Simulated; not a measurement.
# B on Cu(100): change of the work function, part 2 of 5

Wanted: Δφ(θ) for B/Cu(100), starting from the top site.

Plane-wave DFT, PBE-D3(BJ), built-in PAW (the session's first sound run).

So far, work function, upper face (eV): step 2 (the clean slab) 4.56.

## Step 3: The covered slab, k-mesh 6×6×1, coverage 0.25 ML

System of this step: Cu16B (B/Cu(100)). The cell holds 17 atoms: 16 Cu and 1 B. Cell: a = 5.105 Å, b = 5.105 Å, c = 25.486 Å, α = 90.0°, β = 90.0°, γ = 90.0°. Vacuum lies along c.

The clean slab as it ended is repeated in the plane and the adsorbate is set on one face; the cell's size fixes the coverage, and the k-mesh shrinks with it to keep the sampling density about even. Adsorbate and upper layers relax, since the dipole depends on the height.

Contents of input.yaml:

```yaml
crystal:
  lattice:
    - [5.1053109602, 0.0, 0.0]
    - [0.0, 5.1053109602, 0.0]
    - [0.0, 0.0, 25.4862627241]
  atoms:
    - { symbol: Cu, position: [0.25, 0.25, 0.3531314143] }
    - { symbol: Cu, position: [0.0, 0.0, 0.4239538813] }
    - { symbol: Cu, position: [0.25, 0.25, 0.4938457044] }
    - { symbol: Cu, position: [0.0, 0.0, 0.5621170463] }
    - { symbol: Cu, position: [0.25, 0.75, 0.3531314143] }
    - { symbol: Cu, position: [0.0, 0.5, 0.4239538813] }
    - { symbol: Cu, position: [0.25, 0.75, 0.4938457044] }
    - { symbol: Cu, position: [0.0, 0.5, 0.5621170463] }
    - { symbol: Cu, position: [0.75, 0.25, 0.3531314143] }
    - { symbol: Cu, position: [0.5, 0.0, 0.4239538813] }
    - { symbol: Cu, position: [0.75, 0.25, 0.4938457044] }
    - { symbol: Cu, position: [0.5, 0.0, 0.5621170463] }
    - { symbol: Cu, position: [0.75, 0.75, 0.3531314143] }
    - { symbol: Cu, position: [0.5, 0.5, 0.4239538813] }
    - { symbol: Cu, position: [0.75, 0.75, 0.4938457044] }
    - { symbol: Cu, position: [0.5, 0.5, 0.5621170463] }
    - { symbol: B, position: [0.0, 0.0, 0.6468685857] }
kpoints:
  mp_grid: { grid: [6, 6, 1] }
hamiltonian:
  xc: pbe
  dispersion: d3bj
scf:
  occupations: { method: fermi_dirac, width: 0.1 }
  convergence: { dr2_threshold: 1.0e-08 }
efield:
  axis: 3
  dipole_correction: true
  ramp_position: 0.97
  ramp_width: 0.06
relax:
  f_tol: 0.02
  max_steps: 60
  constraints: [{ sites: [0, 1, 4, 5, 8, 9, 12, 13] }]
output:
  bader: true
  dos: { projected: true, e_range: [-8, 4] }
  write_potential: true
  write_density: true
  volumetric_format: npy
  elf: true
```

Launch:

```sh
> dft run input.yaml --threads 4 --pin off --max-ram 12288MiB --backend cpu --events-out ev --progress --plain --runs-dir out
```

Numbers of over 12 decimals in the logs are rounded to 6 here.

Log:

```text
[...]
Crystal: 17 atoms, lattice volume = 664.279 Å³
Basis set: ecut = 420 eV, 12965 PW (Γ), exchange–correlation on 72×72×360 points (8 copies of the dense FFT grid, shifted against one another)
Bands: 185, of which v1, the nominal top of the filled ones, is band 154 counted from 1 (153 counted from 0)
Symmetry: 8 space group operations
[...]
k-points: 10 of 36
[...]
SCF iter   1: F=—  HF=-106156.900248 eV  |F-HF|=—  |Δ(HF+E_count)|=         —  Δρ=5.67e-3  dr2=1.13e0  ethr=1.77e-3  p=-0.163 e·Å  D=-4.43e-2 V/Å  ΔV_dip=1.13 eV  dr2_dipole=4.17e-1  V_vac-E_F(+/−)=5.54/4.41 eV  ⟨swp⟩=10.3  Hψ=8877  notcnv=0  defer=77
[...]
SCF iter  13: F=-106156.837688 eV  HF=-106156.837688 eV  |F-HF|=5.23e-8  |Δ(HF+E_count)|=   1.16e-7  Δρ=9.46e-7  dr2=5.11e-9  ethr=3.26e-12  p=-0.060 e·Å  D=-1.64e-2 V/Å  ΔV_dip=0.42 eV  dr2_dipole=1.36e-10  V_vac-E_F(+/−)=4.96/4.54 eV  ⟨swp⟩=18.1  Hψ=15161  notcnv=0
SCF 1 converged in 13 iterations: F = -106156.837688 eV  dr2 = 5.11e-9
[...]
relax step   1: F+E_penalty+E_count = -106156.83768831 eV  Δ(F+E_penalty+E_count) = +0.000e0 eV  max|allowed force component| = 2.043e0 eV/Å  Δτ_max = 0.0000 Å  (13 SCF iters, accepted)
[...]
SCF iter  14: F=-106157.184253 eV  HF=-106157.184253 eV  |F-HF|=2.51e-8  |Δ(HF+E_count)|=   1.62e-8  Δρ=7.14e-7  dr2=3.12e-9  ethr=3.26e-12  p=-0.075 e·Å  D=-2.03e-2 V/Å  ΔV_dip=0.52 eV  dr2_dipole=2.81e-10  V_vac-E_F(+/−)=5.03/4.52 eV  ⟨swp⟩=12.6  Hψ=13436  notcnv=0
SCF 2 converged in 14 iterations: F = -106157.184253 eV  dr2 = 3.12e-9
relax step   2: F+E_penalty+E_count = -106157.18425304 eV  Δ(F+E_penalty+E_count) = -3.466e-1 eV  max|allowed force component| = 1.531e0 eV/Å  Δτ_max = 0.1956 Å  (14 SCF iters, accepted)
SCF iter   1: F=—  HF=-106157.398593 eV  |F-HF|=—  |Δ(HF+E_count)|=         —  Δρ=6.93e-3  dr2=6.81e-1  ethr=2.18e-3  p=-0.075 e·Å  D=-2.03e-2 V/Å  ΔV_dip=0.52 eV  dr2_dipole=1.29e-1  V_vac-E_F(+/−)=5.07/4.55 eV  ⟨swp⟩=4.0  Hψ=3782  notcnv=0  defer=152
[...]
SCF iter  14: F=-106157.337689 eV  HF=-106157.337689 eV  |F-HF|=1.59e-8  |Δ(HF+E_count)|=   4.36e-8  Δρ=5.35e-7  dr2=1.52e-9  ethr=3.26e-12  p=-0.080 e·Å  D=-2.18e-2 V/Å  ΔV_dip=0.56 eV  dr2_dipole=1.31e-10  V_vac-E_F(+/−)=5.04/4.49 eV  ⟨swp⟩=8.1  Hψ=12593  notcnv=0
SCF 3 converged in 14 iterations: F = -106157.337689 eV  dr2 = 1.52e-9
relax step   3: F+E_penalty+E_count = -106157.33768891 eV  Δ(F+E_penalty+E_count) = -1.534e-1 eV  max|allowed force component| = 9.975e-1 eV/Å  Δτ_max = 0.1948 Å  (14 SCF iters, accepted)
[...]
relax step   4: F+E_penalty+E_count = -106157.37354021 eV  Δ(F+E_penalty+E_count) = -3.585e-2 eV  max|allowed force component| = 2.569e-1 eV/Å  Δτ_max = 0.0662 Å  (12 SCF iters, accepted)
[...]
relax step   5: F+E_penalty+E_count = -106157.38825909 eV  Δ(F+E_penalty+E_count) = -1.472e-2 eV  max|allowed force component| = 8.106e-2 eV/Å  Δτ_max = 0.0619 Å  (11 SCF iters, accepted)
[...]
relax step   6: F+E_penalty+E_count = -106157.38871528 eV  Δ(F+E_penalty+E_count) = -4.562e-4 eV  max|allowed force component| = 2.722e-2 eV/Å  Δτ_max = 0.0134 Å  (10 SCF iters, accepted)
SCF iter   1: F=—  HF=-106157.388979 eV  |F-HF|=—  |Δ(HF+E_count)|=         —  Δρ=2.26e-4  dr2=2.10e-4  ethr=7.97e-7  p=-0.087 e·Å  D=-2.37e-2 V/Å  ΔV_dip=0.60 eV  dr2_dipole=8.16e-6  V_vac-E_F(+/−)=5.09/4.48 eV  ⟨swp⟩=2.6  Hψ=4291  notcnv=0  defer=71
[...]
SCF iter   8: F=-106157.388954 eV  HF=-106157.388954 eV  |F-HF|=1.48e-8  |Δ(HF+E_count)|=   4.79e-8  Δρ=7.77e-7  dr2=2.87e-9  ethr=3.26e-12  p=-0.087 e·Å  D=-2.37e-2 V/Å  ΔV_dip=0.60 eV  dr2_dipole=2.80e-13  V_vac-E_F(+/−)=5.09/4.48 eV  ⟨swp⟩=11.9  Hψ=12494  notcnv=0
SCF 7 converged in 8 iterations: F = -106157.388954 eV  dr2 = 2.87e-9
relax step   7: F+E_penalty+E_count = -106157.38895415 eV  Δ(F+E_penalty+E_count) = -2.389e-4 eV  max|allowed force component| = 1.952e-3 eV/Å  Δτ_max = 0.0053 Å  (8 SCF iters, accepted)
NSCF: frozen V_eff on 10 k-points
[...]
WARN: The output density's exchange-correlation potential varies sharply where the density is thin. Do not read a vacuum level from v_tot or v_xc, or from such a field of the output density. On a cell that repeats whose density bears no net charge and no dipole along the vacuum's axis use v_es (v_loc + v_h of the components); under efield.dipole_correction with no amplitude use v_es + v_field, which holds any externa [...]
SCF converged after 8 iterations
Free energy (F): -106157.388954 eV
[...]
Internal energy: -106157.182521 eV  (E = F + TS)
E sigma→0 (E₀):  -106157.285738 eV
Entropy (-TS):   -0.206433 eV (-12.143 meV/atom)
Fermi energy:    1.556265 eV
Dipole field:    D = -0.023711 V/Å  (p = -0.087044 e·Å, saw-weighted, corrected)
Work function:   Φ+ = 5.0864 eV   Φ− = 4.4821 eV
[...]
--- Forces (eV/Å), atoms counted from 1 ---
  atom   1  Cu    -0.01996597    -0.01996597     0.27012862
  atom   2  Cu    -0.00000000     0.00000000    -0.14387703
  atom   3  Cu     0.00026202     0.00026202     0.00046986
  atom   4  Cu     0.00000000     0.00000000     0.00195235
  atom   5  Cu    -0.01996597     0.01996597     0.27012862
  atom   6  Cu     0.00000000     0.00000000    -0.29932754
  atom   7  Cu     0.00026202    -0.00026202     0.00046986
  atom   8  Cu    -0.00000000     0.00000000    -0.00001693
  atom   9  Cu     0.01996597    -0.01996597     0.27012862
  atom  10  Cu     0.00000000     0.00000000    -0.29932754
  atom  11  Cu    -0.00026202     0.00026202     0.00046986
  atom  12  Cu    -0.00000000     0.00000000    -0.00001693
  atom  13  Cu     0.01996597     0.01996597     0.27012862
  atom  14  Cu    -0.00000000     0.00000000    -0.33943366
  atom  15  Cu    -0.00026202    -0.00026202     0.00046986
  atom  16  Cu    -0.00000000     0.00000000    -0.00157899
  atom  17  B     -0.00000000     0.00000000    -0.00079081
  max |Σ_I F_I| component: 2.32e-5 eV/Å
--- Band table (eV; the first three rows and the last of 10) ---
  k-point 0: bands = [... 150 lower, 0.9684, 1.2128, 1.2675, 1.2675, 1.5093, 1.5141, 1.5684, 2.6369, ... 27 higher]
  k-point 1: bands = [... 150 lower, 1.1683, 1.2490, 1.3999, 1.4369, 1.7657, 1.7911, 2.6612, 2.8608, ... 27 higher]
  k-point 2: bands = [... 150 lower, 0.9624, 1.5231, 1.7007, 1.9972, 2.0687, 2.5173, 2.6209, 2.8329, ... 27 higher]
  k-point 9: bands = [... 150 lower, 0.3300, 0.3649, 0.6331, 1.5735, 1.5735, 1.6442, 1.8309, 3.2086, ... 27 higher]
--- Relaxed structure (7 steps of the walk, 7 accepted, 0 SCFs on fresh bases) ---
  F+E_penalty+E_count = -106157.38895415 eV   max|allowed force component| = 1.952e-3 eV/Å
  atoms:
    - { symbol: Cu, position: [0.25, 0.25, 0.353131] }
    - { symbol: Cu, position: [0.0, 0.0, 0.423954] }
    - { symbol: Cu, position: [0.253226, 0.253226, 0.493475] }
    - { symbol: Cu, position: [0, 0.0, 0.556354] }
    - { symbol: Cu, position: [0.25, 0.750000, 0.353131] }
    - { symbol: Cu, position: [0.0, 0.5, 0.423954] }
    - { symbol: Cu, position: [0.253226, 0.746774, 0.493475] }
    - { symbol: Cu, position: [0, 0.5, 0.566148] }
    - { symbol: Cu, position: [0.750000, 0.25, 0.353131] }
    - { symbol: Cu, position: [0.5, 0.0, 0.423954] }
    - { symbol: Cu, position: [0.746774, 0.253226, 0.493475] }
    - { symbol: Cu, position: [0.5, 0.0, 0.566148] }
    - { symbol: Cu, position: [0.750000, 0.750000, 0.353131] }
    - { symbol: Cu, position: [0.5, 0.5, 0.423954] }
    - { symbol: Cu, position: [0.746774, 0.746774, 0.493475] }
    - { symbol: Cu, position: [0.5, 0.5, 0.562609] }
    - { symbol: B, position: [0, 0.0, 0.627647] }
--- Bader charges: 17 sites ---
  site symbol  charge [e]  shift [e]
     0     Cu     -0.0219     0.0002
     1     Cu      0.0251     0.0002
     2     Cu      0.0084     0.0002
     3     Cu     -0.2526     0.0032
     4     Cu     -0.0219     0.0002
     5     Cu      0.0191     0.0002
     6     Cu      0.0084     0.0002
     7     Cu      0.0824     0.0001
     8     Cu     -0.0219     0.0002
     9     Cu      0.0192     0.0002
    10     Cu      0.0084     0.0002
    11     Cu      0.0824     0.0001
    12     Cu     -0.0219     0.0002
    13     Cu      0.0215     0.0002
    14     Cu      0.0084     0.0002
    15     Cu      0.0038     0.0002
    16      B      0.0530     0.0038
  estimated error of the sums over rays = 5.8e-4 e
```

Run time: 6.2 min. Hardware: 4 threads of Arm Neoverse V2, shared host; peak memory 3.1 GiB.

Relaxation path:

```tsv
step	energy less that of the first step (eV)	largest force component (eV/Å)
1	0.0000	2.0433
2	-0.3466	1.5305
3	-0.5000	0.9975
4	-0.5359	0.2569
5	-0.5506	0.0811
6	-0.5510	0.0272
7	-0.5513	0.0020
```

Forces are held to the 8 operations that the run works with; a distortion that breaks them can't arise in this run.

The atoms that moved most (Å):

```tsv
atom	dx	dy	dz	length
B17	0.000	0.000	-0.490	0.490
Cu4	0.000	0.000	-0.147	0.147
Cu12	0.000	0.000	0.103	0.103
Cu8	0.000	0.000	0.103	0.103
Cu3	0.016	0.016	-0.009	0.025
Cu11	-0.016	0.016	-0.009	0.025
Cu7	0.016	-0.016	-0.009	0.025
Cu15	-0.016	-0.016	-0.009	0.025
```

The relaxed structure:

```cif
data_structure
_symmetry_space_group_name_H-M 'P 1'
_symmetry_Int_Tables_number 1
_cell_length_a 5.1053
_cell_length_b 5.1053
_cell_length_c 25.4863
_cell_angle_alpha 90.000
_cell_angle_beta 90.000
_cell_angle_gamma 90.000
_cell_volume 664.28
loop_
_atom_site_label
_atom_site_type_symbol
_atom_site_fract_x
_atom_site_fract_y
_atom_site_fract_z
_atom_site_occupancy
Cu1 Cu 0.25000 0.25000 0.35313 1
Cu2 Cu 0.00000 0.00000 0.42395 1
Cu3 Cu 0.25323 0.25323 0.49348 1
Cu4 Cu 0.00000 0.00000 0.55635 1
Cu5 Cu 0.25000 0.75000 0.35313 1
Cu6 Cu 0.00000 0.50000 0.42395 1
Cu7 Cu 0.25323 0.74677 0.49348 1
Cu8 Cu 0.00000 0.50000 0.56615 1
Cu9 Cu 0.75000 0.25000 0.35313 1
Cu10 Cu 0.50000 0.00000 0.42395 1
Cu11 Cu 0.74677 0.25323 0.49348 1
Cu12 Cu 0.50000 0.00000 0.56615 1
Cu13 Cu 0.75000 0.75000 0.35313 1
Cu14 Cu 0.50000 0.50000 0.42395 1
Cu15 Cu 0.74677 0.74677 0.49348 1
Cu16 Cu 0.50000 0.50000 0.56261 1
B17 B 0.00000 0.00000 0.62765 1
```

This step gave:

```yaml
energy_at_zero_smearing: -106157.2857 eV
work_function_upper_face: 5.086 eV
work_function_lower_face: 4.482 eV
dipole_along_the_normal: -0.08704 e·Å
step_between_the_vacuum_levels: 0.6043 eV
```

Running mean over 1.805 Å of the planar mean; the ramp of the sawtooth is left out. Electron's electrostatic potential energy less the Fermi level against z:

z (Å), electron's electrostatic potential energy less the Fermi level (eV) and a bar from the least value:
```
      3.0       4.48 #############################
      3.5       4.48 #############################
      4.0       4.48 #############################
      4.5       4.48 #############################
      5.0       4.48 #############################
      5.5       4.47 #############################
      6.0       4.45 #############################
      6.5       4.36 ############################
      7.0       4.02 ############################
      7.5       2.66 #########################
      8.0      -1.48 ################
      8.5      -6.22 ######
      9.0      -8.30 ##
      9.5      -8.64 #
     10.0      -8.74 #
     10.5      -8.83 #
     11.0      -8.96 
     11.5      -9.14 
     12.0      -9.12 
     12.5      -8.99 
     13.0      -9.16 
     13.5      -9.15 
     14.0      -8.83 #
     14.5      -8.12 ##
     15.0      -5.65 #######
     15.5      -1.56 ################
     16.0       1.49 ######################
     16.5       2.69 #########################
     17.0       3.88 ###########################
     17.5       4.72 #############################
     18.0       4.99 ##############################
     18.5       5.06 ##############################
     19.0       5.08 ##############################
     19.5       5.08 ##############################
     20.0       5.09 ##############################
     20.5       5.09 ##############################
     21.0       5.09 ##############################
     21.5       5.09 ##############################
     22.0       5.09 ##############################
     22.5       5.09 ##############################
```

The density of states has structure finer than the step of the table below, so its rows give means over 0.25 eV, whole bins alone (the curve runs from -8 to 1.98 eV). Peaks (eV: height): -3.400: 98.2, -2.830: 117, -2.740: 87.0, -2.320: 81.9, -2.230: 80.6, -1.710: 102, -1.530: 122.

Table of density of states by energy, zero at the Fermi level; means over each step:

```tsv
energy (eV)	density of states (states/eV a cell)
-7.75	1.45
-7.50	2.49
-7.25	4.47
-7.00	1.76
-6.75	1.39
-6.50	3.26
-6.25	3.73
-6.00	3.87
-5.75	3.24
-5.50	5.08
-5.25	6.32
-5.00	12.8
-4.75	15.7
-4.50	20.1
-4.25	33.9
-4.00	33.5
-3.75	32.4
-3.50	32.7
-3.25	39.1
-3.00	51.4
-2.75	66.5
-2.50	42.2
-2.25	65.1
-2.00	62.2
-1.75	80.5
-1.50	59.6
-1.25	11.4
-1.00	6.49
-0.75	6.80
-0.50	5.22
-0.25	7.14
0.00	6.92
0.25	5.33
0.50	7.11
0.75	4.28
1.00	4.83
1.25	5.76
1.50	6.45
1.75	6.29
```

Projected DOS per atom over height of the atomic layer and energy from the Fermi level. Layers: Cu4 Cu4 Cu4 Cu4 B from below.

Ten even steps from '_' (0.02 states/eV) to '@' (5.79 states/eV), each cell a mean:
```
________..
________::
________..
________::
________..
________..
________..
++------__
@@++++%%__
%%++==**__
++++**==__
--==++--__
::----::__
..++==--__
__::::::__
__......__
__________
__________
__________
__________
________..
__________
```
Columns: height of the atomic layer (Å) from 9 to 16.0; rows upwards: energy from the Fermi level (eV) from -7.96 to 1.95.

Valence density in the ca plane at fractional y = 0.000, with atoms of Cu and B within 0.2 Å of it. It is the smooth field of the valence electrons, not physical close to the nuclei.

Ten steps, logarithmic in the rise over the least value, from '0' (0 e/Å³) to '9' (53 e/Å³), each cell a mean:
```
00000001378620000268731111100000000000000000
00000000134210000134311111000000000000000000
00000000011100000011100000000000000000000000
00000000000000000000000000000000000000000000
00000000122110000012210000000000000000000000
00000000257410000025641000000000000000000000
00000001489720000148972000000000000000000000
00000001378620000137862000000000000000000000
00000000134210000013431000000000000000000000
00000000011100000001100000000000000000000000
00000000000000000000000000000000000000000000
00000000122100000112210110000000000000000000
00000000257410000156521111100000000000000000
00000001489720000279842111100000000000000000
```
Columns run along c (16.0 Å, from fractional 0.28 to 0.91 of the cell), rows up along a (5.1 Å). Atoms in or near the plane, at fractional coordinates: Cu at (0.42, 0.00), Cu at (0.56, 0.00), Cu at (0.42, 0.50), Cu at (0.57, 0.50), B at (0.63, 0.00).

ELF in the ca plane at fractional y = 0.000, with atoms of Cu and B within 0.2 Å of it. It is the smooth field of the valence electrons, not physical close to the nuclei.

Ten even steps from '0' (0.00) to '9' (0.97), each cell a mean:
```
01222221246312221136425625999874100000000000
11222222122112222122225778999863100000000000
11222222211222222222224678887641000000000000
11222222222222222322222344554210000000000000
11222222111122222211111111111000000000000000
01222221134212222123421100000000000000000000
01122221268411222126841100000000000000000000
01222221246312222124631100000000000000000000
01222222122212222212211110000000000000000000
11222222211222222222111223332100000000000000
11222222222222222322223567776421000000000000
11222222111122222222125778998752100000000000
11222221134212222124325647999864100000000000
01222221268411221158626504999974100000000000
```
Columns run along c (16.0 Å, from fractional 0.28 to 0.91 of the cell), rows up along a (5.1 Å). Atoms in or near the plane, at fractional coordinates: Cu at (0.42, 0.00), Cu at (0.56, 0.00), Cu at (0.42, 0.50), Cu at (0.57, 0.50), B at (0.63, 0.00).

Electrostatic potential energy in the ca plane at fractional y = 0.000, with atoms of Cu and B within 0.2 Å of it. With pseudopotentials it is smooth inside the atoms' cores, unlike the true potential.

Ten even steps from '0' (-52 eV) to '9' (7 eV), each cell a mean:
```
99999998400169998510047301699999999999999999
99999999743589999853478756899999999999999999
99999999988899999988899989999999999999999999
99999999988999999998899999999999999999999999
99999999865789999986678999999999999999999999
99999998510379999851027999999999999999999999
99999998300058999830005899999999999999999999
99999998400169999840016999999999999999999999
99999999743589999974358999999999999999999999
99999999988899999998889999999999999999999999
99999999988999999998899999999999999999999999
99999999865789999876688878999999999999999999
99999998510379999620157523799999999999999999
99999998300058998500036100699999999999999999
```
Columns run along c (16.0 Å, from fractional 0.28 to 0.91 of the cell; values clipped at the 3rd and 97th percentile), rows up along a (5.1 Å). Atoms in or near the plane, at fractional coordinates: Cu at (0.42, 0.00), Cu at (0.56, 0.00), Cu at (0.42, 0.50), Cu at (0.57, 0.50), B at (0.63, 0.00).

The relaxation took 7 steps and lowered the energy by 0.55 eV; the largest force on the free atoms ends at 0.0020 eV/Å.

By hand: a sheet of dipoles makes a step −p/(ε₀A) in the electron's potential. With e/ε₀ = 180.95 V·Å, p = -0.08704 e·Å and A = 26.06 Å², that is −180.95 × (-0.08704) / 26.06 = +0.604 eV, and the two vacuum levels of the run differ by +0.604 eV.

The covered face has 5.09 eV, +0.53 eV against the clean one; the bare back face has moved by -0.10 eV, a measure of how thin the slab is.

(Continued in part 3 of 5.)

[Logs are printed without paths, hosts, clocks, repeated set-up lines and the standing remarks that a program may print on its own settings, such as how far it seeks lower states.]

[Hosts, paths, dates, database ids (printed as entryN), source tags and the programs' standing remarks are cut or masked in the printed files.]

[Maps of the electrostatic potential energy from the program leave out the sawtooth potential of an applied field or a dipole correction, so their vacuum need not be flat; planar profiles and work functions include it.]

[The density of states shown here was stored with 400 of the rows of the run's finer table, so its peaks can read low, often by over a quarter, or be missed, and its means over a window can be off by a tenth or more.]
